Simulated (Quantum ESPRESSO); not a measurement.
# PbF2 (Fluorocronite): zone-centre phonons, part 2 of 4

Which modes does PbF2 (Fluorocronite) have at the zone centre?

Quantum ESPRESSO 7.5; DFT LDA, scalar-relativistic, plane waves, GBRV ultrasoft pseudopotentials.

So far. Step 2 (A probe with smearing): A gap of 4.3 eV opens on this mesh, so the crystal is taken as an insulator; the start stands at -4.7 GPa. Step 4 (Ground state): The cell stands at 0.042 GPa, close enough for phonons.

The database entry behind the starting cell differs from later determinations by our own check (0.1 to 0.3 % short, probably kX units), so it need not match the best structure at ambient conditions.

## (5) Zone-centre response

At q = 0 one unit cell holds all displacements; symmetry groups them into irreducible representations that are solved one by one. The response to a field gives ε∞ and the Born charges, which polar modes need.

Contents of ph.in:

```
phonons
&inputph
   prefix = 'x'
   outdir = './tmp'
   fildyn = 'g.dyn'
   tr2_ph = 1.0d-18
   epsil = .true.
/
0.000000000000 0.000000000000 0.000000000000
```

Run with:

```sh
> OMP_NUM_THREADS=1 mpirun -n 4 ph.x -nk 4 -in ph.in > ph.out
```

Log:

```text
[banners, grids, parts of the stress and lines that vanish by symmetry left out]
[banner, memory and clock lines left out]
Program PHONON v.7.5

     ./tmp/x.save/

     IMPORTANT: XC functional enforced from input :
     Exchange-correlation= PZ
                           (   1   1   0   0   0   0   0)
     Any further DFT definition will be discarded
     Please, verify this is what you really want

     G-vector sticks info

     Check: negative core charge=   -0.000002

     negative rho (up, down):  1.475E-02 0.000E+00
     Reading collected, re-writing distributed wavefunctions in ./tmp/

     Number and degeneracy of irreps per q-point
       N         xq(1)         xq(2)         xq(3)   N irreps
       1   0.000000000   0.000000000   0.000000000       3
        3   3   3

     Calculation of q =    0.0000000   0.0000000   0.0000000

     phonons

     bravais-lattice index     =            2
     lattice parameter (alat)  =      10.9702  a.u.
     unit-cell volume          =     330.0545 (a.u.)^3
     number of atoms/cell      =            3
     number of atomic types    =            2
     kinetic-energy cut-off    =      55.0000  Ry
     charge density cut-off    =     440.0000  Ry
     convergence threshold     =      1.0E-18
     beta                      =       0.7000
     number of iterations used =            4
     Exchange-correlation= PZ
                           (   1   1   0   0   0   0   0)

     celldm(1)=   10.97022  celldm(2)=    0.00000  celldm(3)=    0.00000
     celldm(4)=    0.00000  celldm(5)=    0.00000  celldm(6)=    0.00000

     crystal axes: (cart. coord. in units of alat)
               a(1) = ( -0.5000  0.0000  0.5000 )
               a(2) = (  0.0000  0.5000  0.5000 )
               a(3) = ( -0.5000  0.5000  0.0000 )

     reciprocal axes: (cart. coord. in units 2 pi/alat)
               b(1) = ( -1.0000 -1.0000  1.0000 )
               b(2) = (  1.0000  1.0000  1.0000 )
               b(3) = ( -1.0000  1.0000 -1.0000 )

     Atoms inside the unit cell:

     Cartesian axes

     site n.  atom      mass           positions (alat units)
        1  Pb    207.2000   tau(    1) = (    0.00000    0.00000    0.00000  )
        2  F      18.9984   tau(    2) = (   -0.75000    0.75000    0.75000  )
        3  F      18.9984   tau(    3) = (   -0.25000    0.25000    0.25000  )

     Computing dynamical matrix for
                    q = (   0.0000000   0.0000000   0.0000000 )

     49 Sym.Ops. (with q -> -q+G )

     G cutoff = 1341.2922  (  51445 G-vectors)     FFT grid: ( 54, 54, 54)
     G cutoff =  670.6461  (  18149 G-vectors)  smooth grid: ( 40, 40, 40)
     number of k points=    29
                       cart. coord. in units 2pi/alat
        k(    1) = (   0.0000000   0.0000000   0.0000000), wk =   0.0039062
        k(    2) = (  -0.1250000   0.1250000  -0.1250000), wk =   0.0312500
        k(    3) = (  -0.2500000   0.2500000  -0.2500000), wk =   0.0312500
        [... further k-points left out ...]

     PseudoPot. # 1 for Pb read from file:
     ./pseudo/Pb.upf
     Pseudo is Ultrasoft + core correction, Zval = 14.0
     Using radial grid of  899 points,  6 beta functions with:
                l(1) =   0
                l(2) =   0
                l(3) =   1
                l(4) =   1
                l(5) =   2
                l(6) =   2
     Q(r) pseudized with  6 coefficients,  rinner =    1.000   1.000   1.000
                                                       1.000   1.000

     PseudoPot. # 2 for F  read from file:
     ./pseudo/F.upf
     Pseudo is Ultrasoft, Zval =  7.0
     Using radial grid of  799 points,  4 beta functions with:
                l(1) =   0
                l(2) =   0
                l(3) =   1
                l(4) =   1
     Q(r) pseudized with  8 coefficients,  rinner =    0.950   0.950   0.950

     Mode symmetry, O_h (m-3m)  point group:

     Electric field:
     Dielectric constant
     Born effective charges as d Force / d E

     Atomic displacements:
     There are    3 irreducible representations

     Representation     1      3 modes -  To be done

     Representation     2      3 modes -  To be done

     Representation     3      3 modes -  To be done

     Alpha used in Ewald sum =   2.8000

     negative rho (up, down):  1.475E-02 0.000E+00

     Electric Fields Calculation

      iter #   1   av.it.:   6.4
      thresh= 1.000E-02 alpha_mix =  0.700 |ddv_scf|^2 =  5.145E-08

      iter #   2   av.it.:  14.0
      thresh= 2.268E-05 alpha_mix =  0.700 |ddv_scf|^2 =  1.418E-08

      iter #   3   av.it.:  13.7
      thresh= 1.191E-05 alpha_mix =  0.700 |ddv_scf|^2 =  3.124E-11

      iter #   4   av.it.:  13.9
      thresh= 5.589E-07 alpha_mix =  0.700 |ddv_scf|^2 =  2.471E-13

      iter #   5   av.it.:  13.5
      thresh= 4.971E-08 alpha_mix =  0.700 |ddv_scf|^2 =  3.589E-15

      iter #   6   av.it.:  13.7
      thresh= 5.991E-09 alpha_mix =  0.700 |ddv_scf|^2 =  1.488E-17

      iter #   7   av.it.:  14.7
      thresh= 3.858E-10 alpha_mix =  0.700 |ddv_scf|^2 =  3.250E-19

     End of electric fields calculation

          Dielectric constant in cartesian axis

          (       3.458582210      -0.000000000      -0.000000000 )
          (      -0.000000000       3.458582210       0.000000000 )
          (      -0.000000000       0.000000000       3.458582210 )

          Effective charges (d Force / dE) in cartesian axis without acoustic sum rule applied (asr)

           atom    1  Pb    Mean Z*:        3.24363
      Ex  (        3.24363       -0.00000        0.00000 )
      Ey  (       -0.00000        3.24363        0.00000 )
      Ez  (        0.00000        0.00000        3.24363 )
           atom    2  F     Mean Z*:       -1.62102
      Ex  (       -1.62102       -0.00000       -0.00000 )
      Ey  (       -0.00000       -1.62102       -0.00000 )
      Ez  (        0.00000       -0.00000       -1.62102 )
           atom    3  F     Mean Z*:       -1.62102
      Ex  (       -1.62102       -0.00000       -0.00000 )
      Ey  (       -0.00000       -1.62102       -0.00000 )
      Ez  (       -0.00000       -0.00000       -1.62102 )

          Effective charges Sum: Mean:        0.00159
              0.00159       -0.00000       -0.00000
             -0.00000        0.00159       -0.00000
             -0.00000       -0.00000        0.00159

          Effective charges (d Force / dE) in cartesian axis with asr applied:
           atom    1  Pb    Mean Z*:        3.24310
      E*x (        3.24310        0.00000        0.00000 )
      E*y (       -0.00000        3.24310        0.00000 )
      E*z (        0.00000        0.00000        3.24310 )
           atom    2  F     Mean Z*:       -1.62155
      E*x (       -1.62155       -0.00000        0.00000 )
      E*y (       -0.00000       -1.62155       -0.00000 )
      E*z (        0.00000       -0.00000       -1.62155 )
           atom    3  F     Mean Z*:       -1.62155
      E*x (       -1.62155        0.00000       -0.00000 )
      E*y (        0.00000       -1.62155       -0.00000 )
      E*z (       -0.00000       -0.00000       -1.62155 )

     Representation #   1 modes #   1   2   3

     Self-consistent Calculation

      iter #   1   av.it.:   5.3
      thresh= 1.000E-02 alpha_mix =  0.700 |ddv_scf|^2 =  4.297E-07

      iter #   2   av.it.:  13.1
      thresh= 6.555E-05 alpha_mix =  0.700 |ddv_scf|^2 =  1.777E-09

      iter #   3   av.it.:  14.6
      thresh= 4.215E-06 alpha_mix =  0.700 |ddv_scf|^2 =  9.084E-12

      iter #   4   av.it.:  15.1
      thresh= 3.014E-07 alpha_mix =  0.700 |ddv_scf|^2 =  4.284E-14

      iter #   5   av.it.:  14.3
      thresh= 2.070E-08 alpha_mix =  0.700 |ddv_scf|^2 =  4.541E-17

      iter #   6   av.it.:  15.0
      thresh= 6.739E-10 alpha_mix =  0.700 |ddv_scf|^2 =  1.305E-18

      iter #   7   av.it.:  15.4
      thresh= 1.142E-10 alpha_mix =  0.700 |ddv_scf|^2 =  7.363E-21

     End of self-consistent calculation

     Convergence has been achieved

     Representation #   2 modes #   4   5   6

     Self-consistent Calculation

[...]
End of self-consistent calculation

     Convergence has been achieved

     Representation #   3 modes #   7   8   9

     Self-consistent Calculation

      iter #   1   av.it.:   6.9
      thresh= 1.000E-02 alpha_mix =  0.700 |ddv_scf|^2 =  9.136E-07

      iter #   2   av.it.:  14.6
      thresh= 9.558E-05 alpha_mix =  0.700 |ddv_scf|^2 =  2.746E-07

      iter #   3   av.it.:  14.2
      thresh= 5.240E-05 alpha_mix =  0.700 |ddv_scf|^2 =  1.812E-10

      iter #   4   av.it.:  14.8
      thresh= 1.346E-06 alpha_mix =  0.700 |ddv_scf|^2 =  4.623E-12

      iter #   5   av.it.:  14.7
      thresh= 2.150E-07 alpha_mix =  0.700 |ddv_scf|^2 =  5.267E-15

      iter #   6   av.it.:  15.2
      thresh= 7.257E-09 alpha_mix =  0.700 |ddv_scf|^2 =  1.176E-16

      iter #   7   av.it.:  15.2
      thresh= 1.084E-09 alpha_mix =  0.700 |ddv_scf|^2 =  4.578E-19

     End of self-consistent calculation

     Convergence has been achieved

     Number of q in the star =    1
     List of q in the star:
          1   0.000000000   0.000000000   0.000000000

          Dielectric constant in cartesian axis

          (       3.458582210      -0.000000000      -0.000000000 )
          (      -0.000000000       3.458582210       0.000000000 )
          (      -0.000000000       0.000000000       3.458582210 )

          Effective charges (d Force / dE) in cartesian axis without acoustic sum rule applied (asr)

           atom    1  Pb    Mean Z*:        3.24363
      Ex  (        3.24363       -0.00000        0.00000 )
      Ey  (       -0.00000        3.24363        0.00000 )
      Ez  (        0.00000        0.00000        3.24363 )
           atom    2  F     Mean Z*:       -1.62102
      Ex  (       -1.62102       -0.00000       -0.00000 )
      Ey  (       -0.00000       -1.62102       -0.00000 )
      Ez  (        0.00000       -0.00000       -1.62102 )
           atom    3  F     Mean Z*:       -1.62102
      Ex  (       -1.62102       -0.00000       -0.00000 )
      Ey  (       -0.00000       -1.62102       -0.00000 )
      Ez  (       -0.00000       -0.00000       -1.62102 )

          Effective charges Sum: Mean:        0.00159
              0.00159       -0.00000       -0.00000
             -0.00000        0.00159       -0.00000
             -0.00000       -0.00000        0.00159

          Effective charges (d Force / dE) in cartesian axis with asr applied:
           atom    1  Pb    Mean Z*:        3.24310
      E*x (        3.24310        0.00000        0.00000 )
      E*y (       -0.00000        3.24310        0.00000 )
      E*z (        0.00000        0.00000        3.24310 )
           atom    2  F     Mean Z*:       -1.62155
      E*x (       -1.62155       -0.00000        0.00000 )
      E*y (       -0.00000       -1.62155       -0.00000 )
      E*z (        0.00000       -0.00000       -1.62155 )
           atom    3  F     Mean Z*:       -1.62155
      E*x (       -1.62155        0.00000       -0.00000 )
      E*y (        0.00000       -1.62155       -0.00000 )
      E*z (       -0.00000       -0.00000       -1.62155 )

     Diagonalizing the dynamical matrix

     q = (    0.000000000   0.000000000   0.000000000 )

 **************************************************************************
     freq (    1) =      -0.210698 [THz] =      -7.028133 [cm-1]
     freq (    2) =      -0.210698 [THz] =      -7.028133 [cm-1]
     freq (    3) =      -0.210698 [THz] =      -7.028133 [cm-1]
     freq (    4) =       3.750279 [THz] =     125.095843 [cm-1]
     freq (    5) =       3.750279 [THz] =     125.095843 [cm-1]
     freq (    6) =       3.750279 [THz] =     125.095843 [cm-1]
     freq (    7) =       7.812436 [THz] =     260.594806 [cm-1]
     freq (    8) =       7.812436 [THz] =     260.594806 [cm-1]
     freq (    9) =       7.812436 [THz] =     260.594806 [cm-1]
 **************************************************************************

     Mode symmetry, O_h (m-3m)  point group:

     freq (   1-   3) =         -7.0  [cm-1]   --> T_1u G_15  G_4- I
     freq (   4-   6) =        125.1  [cm-1]   --> T_1u G_15  G_4- I
     freq (   7-   9) =        260.6  [cm-1]   --> T_2g G_25' G_5+ R
```

It took 3.7 min on 4 MPI ranks of Arm Neoverse V1, shared host; 15 min of CPU time.

Read from the output:

```yaml
miss_of_the_charge_sum_rule: 0.001590 e
largest_acoustic_frequency_at_the_zone_centre_before_the_sum_rule: -7.03 cm⁻¹
highest_optical_zone_centre_mode_no_lo_to_term: 260.6 cm⁻¹
lowest_optical_zone_centre_mode: 125.1 cm⁻¹
mean_high_frequency_dielectric_constant: 3.459
largest_born_charge_in_size_third_of_the_trace: 3.244 e
```

Born charge (rows field, columns displacement), before the sum rule (e), principal values of the symmetric part by kind of site:

```
atom  atoms with these values    low  middle   high   mean
 Pb1                        1   3.24    3.24   3.24   3.24
  F2                        2  -1.62   -1.62  -1.62  -1.62
```

In full for Pb1:

```
3.24 0.00 0.00
0.00 3.24 0.00
0.00 0.00 3.24
```

High-frequency dielectric tensor:

```
3.46 0.00 0.00
0.00 3.46 0.00
0.00 0.00 3.46
```

The acoustic modes at Γ come out as far as 7.0 cm⁻¹ from zero, where they should vanish, a small numerical error; the Born charges miss their sum rule by 0.0016 e, which is good.

## (6) Zone-centre analysis

A rigid shift of the crystal must cost nothing, but grids and finite bases break this; the acoustic sum rule is imposed before the matrix is diagonalised again. With Born charges the intensities follow, and the static dielectric tensor.

Contents of dynmat.in:

```
&input
   fildyn = 'g.dyn'
   asr = 'simple'
   fileig = 'dynmat.eig'
   lperm = .true.
/
```

Run with:

```sh
> dynmat.x -in dynmat.in > dynmat.out
```

Log:

```text
[banner, memory and clock lines left out]
Program DYNMAT v.7.5

     Reading Dynamical Matrix from file g.dyn
     ...Force constants read
     ...epsilon and Z* read
     A direction for q was not specified:TO-LO splitting will be absent

     Polarizability (A^3 units)
     multiply by 0.549593 for Clausius-Mossotti correction
         9.568943   -0.000000   -0.000000
        -0.000000    9.568943    0.000000
        -0.000000    0.000000    9.568943

     IR activities are in (D/A)^2/amu units

# mode   [cm-1]    [THz]      IR
    1     -0.00   -0.0000    0.0000
    2      0.00    0.0000    0.0000
    3      0.00    0.0000    0.0000
    4    125.72    3.7691    7.5573
    5    125.72    3.7691    7.5573
    6    125.72    3.7691    7.5573
    7    260.94    7.8229    0.0000
    8    260.94    7.8229    0.0000
    9    260.94    7.8229    0.0000

Electronic dielectric permittivity tensor (relative, adimensional)
         3.458582   -0.000000   -0.000000
        -0.000000    3.458582    0.000000
        -0.000000    0.000000    3.458582

 ... with zone-center polar mode contributions
        24.307976    0.000000   -0.000000
         0.000000   24.307976   -0.000000
        -0.000000   -0.000000   24.307976

[end of the log left out, with the tail of the file of modes that dynmat.x writes under the same name]
```

Elapsed: 0.45 s, on 1 thread.

Read from the output:

```yaml
highest_optical_zone_centre_mode_no_lo_to_term: 260.9 cm⁻¹
lowest_optical_zone_centre_mode: 125.7 cm⁻¹
mean_static_dielectric_constant: 24.31
```

Unit eigenvectors of the mass-weighted matrix after the sum rule; no LO-TO term. The modes at Γ (shares of kinetic energy by element, %):

```
mode  frequency (cm⁻¹)  symmetry  Pb %  F %
   1               0.0  acoustic    85   15
   2               0.0  acoustic    85   15
   3               0.0  acoustic    85   15
   4             125.7       T1u    15   85
   5             125.7       T1u    15   85
   6             125.7       T1u    15   85
   7             260.9       T2g     0  100
   8             260.9       T2g     0  100
   9             260.9       T2g     0  100
```

Displacements in mode 5 (125.7 cm⁻¹), the largest set to 1:
```
Pb1  0.00  0.07 -0.18
F2  -0.01 -0.36  1.00
F3  -0.01 -0.36  1.00
```

Displacements in mode 8 (260.9 cm⁻¹), the largest set to 1:
```
Pb1  0.00  0.00  0.00
F2   0.00  0.00  1.00
F3   0.00  0.00 -1.00
```

Degenerate modes summed, no LO-TO term. Lines of the infrared spectrum (strongest = 100):

```
position (cm⁻¹)  lines merged  label  IR intensity, relative
            126             3    T1u                     100
            261             3    T2g                     0.0
```

Static dielectric tensor (ions relaxed, fixed cell):

```
24.31  0.00  0.00
 0.00 24.31  0.00
 0.00  0.00 24.31
```

The rule also moves an optical mode by 0.6 cm⁻¹.

## (7) Modes along a direction of q (1 0 0)

A longitudinal polar mode sets up a macroscopic field that stiffens it; the term hangs on the direction from which q goes to zero.

Contents of dynmat.in:

```
&input
   fildyn = 'g.dyn'
   asr = 'simple'
   fileig = 'dynmat.eig'
   q(1) = 1.0
   q(2) = 0.0
   q(3) = 0.0
/
```

Run with:

```sh
> dynmat.x -in dynmat.in > dynmat.out
```

Log:

```text
[banner, memory and clock lines left out]
Program DYNMAT v.7.5

     Reading Dynamical Matrix from file g.dyn
     ...Force constants read
     ...epsilon and Z* read

     Polarizability (A^3 units)
     multiply by 0.549593 for Clausius-Mossotti correction
         9.568943   -0.000000   -0.000000
        -0.000000    9.568943    0.000000
        -0.000000    0.000000    9.568943

     IR activities are in (D/A)^2/amu units

# mode   [cm-1]    [THz]      IR
    1     -0.00   -0.0000    0.0000
    2     -0.00   -0.0000    0.0000
    3      0.00    0.0000    0.0000
    4    125.72    3.7691    7.5573
    5    125.72    3.7691    7.5573
    6    260.94    7.8229    0.0000
    7    260.94    7.8229    0.0000
    8    260.94    7.8229    0.0000
    9    333.31    9.9923    7.5573

[end of the log left out, with the tail of the file of modes that dynmat.x writes under the same name]
```

It took 0.44 s on 1 thread.

This step gave:

- highest mode moved by the LO-TO term: 333.3 cm⁻¹

Zone-centre frequencies as printed; negative means imaginary. Modes:

```
mode  frequency (cm⁻¹)
   1                 0
   2                 0
   3                 0
   4             125.7
   5             125.7
   6             260.9
   7             260.9
   8             260.9
   9             333.3
```

The field moves one mode, from 126 to 333 cm⁻¹; the others stay.

## (8) Self-consistent run for the response, volume × 0.94

Bonds stiffen under compression, so frequencies follow the volume; the atoms are not relaxed anew.

Contents of scf.in:

```
&control
   calculation = 'scf'
   prefix = 'x'
   outdir = './tmp'
   pseudo_dir = './pseudo'
   tprnfor = .true.
   tstress = .true.
/
&system
   ibrav = 2
   celldm(1) = 10.74627261
   nat = 3
   ntyp = 2
   ecutwfc = 55.0
   ecutrho = 440.0
   occupations = 'fixed'
   nbnd = 16
/
&electrons
   conv_thr = 1.0d-12
   mixing_beta = 0.7
   electron_maxstep = 100
/
ATOMIC_SPECIES
 Pb    207.2000  Pb.upf
 F      18.9984  F.upf
ATOMIC_POSITIONS crystal
 Pb     0.000000000   0.000000000   0.000000000
 F      0.750000000   0.750000000   0.750000000
 F      0.250000000   0.250000000   0.250000000
K_POINTS automatic
 8 8 8 0 0 0
```

Run with:

```sh
> OMP_NUM_THREADS=1 mpirun -n 4 pw.x -nk 4 -in scf.in > scf.out
```

Log:

```text
[banners, grids, parts of the stress and lines that vanish by symmetry left out]
[banner, memory and clock lines left out]
Program PWSCF v.7.5

[...]
kinetic-energy cutoff     =      55.0000  Ry
     charge density cutoff     =     440.0000  Ry
     scf convergence threshold =      1.0E-12
[...]
Exchange-correlation=  SLA  PZ   NOGX NOGC
                           (   1   1   0   0   0   0   0)
[...]
48 Sym. Ops., with inversion, found
[...]
number of k points=    29
[...]
End of self-consistent calculation
[...]
highest occupied, lowest unoccupied level (ev):     6.8084   11.0092
!    total energy              =    -261.33573783 Ry
[...]
convergence has been achieved in  17 iterations
[...]
atom    1 type  1   force =     0.00000000    0.00000000    0.00000000
     atom    2 type  2   force =     0.00000000    0.00000000   -0.00000000
     atom    3 type  2   force =     0.00000000    0.00000000    0.00000000
     Total force =     0.000000     Total SCF correction =     0.000000
[...]
total   stress  (Ry/bohr**3)                   (kbar)     P=       63.80
[...]
XML data file, charge density, pseudopotentials, collected wavefunctions
```

Elapsed: 11 s, on 4 MPI ranks.

Read from the output:

```yaml
volume_per_atom: 15.32 Å³
pressure: 6.38 GPa
gap_on_the_k_mesh: 4.201 eV
```

(Continued in part 3 of 4.)

[Host names and launcher messages were left out of these logs when they were recorded.]

[Logs are printed without paths, hosts, clocks, repeated set-up lines and the standing remarks that a program may print on its own settings, such as how far it seeks lower states.]

[Hosts, paths, dates, database ids (printed as entryN), source tags and the programs' standing remarks are cut or masked in the printed files.]
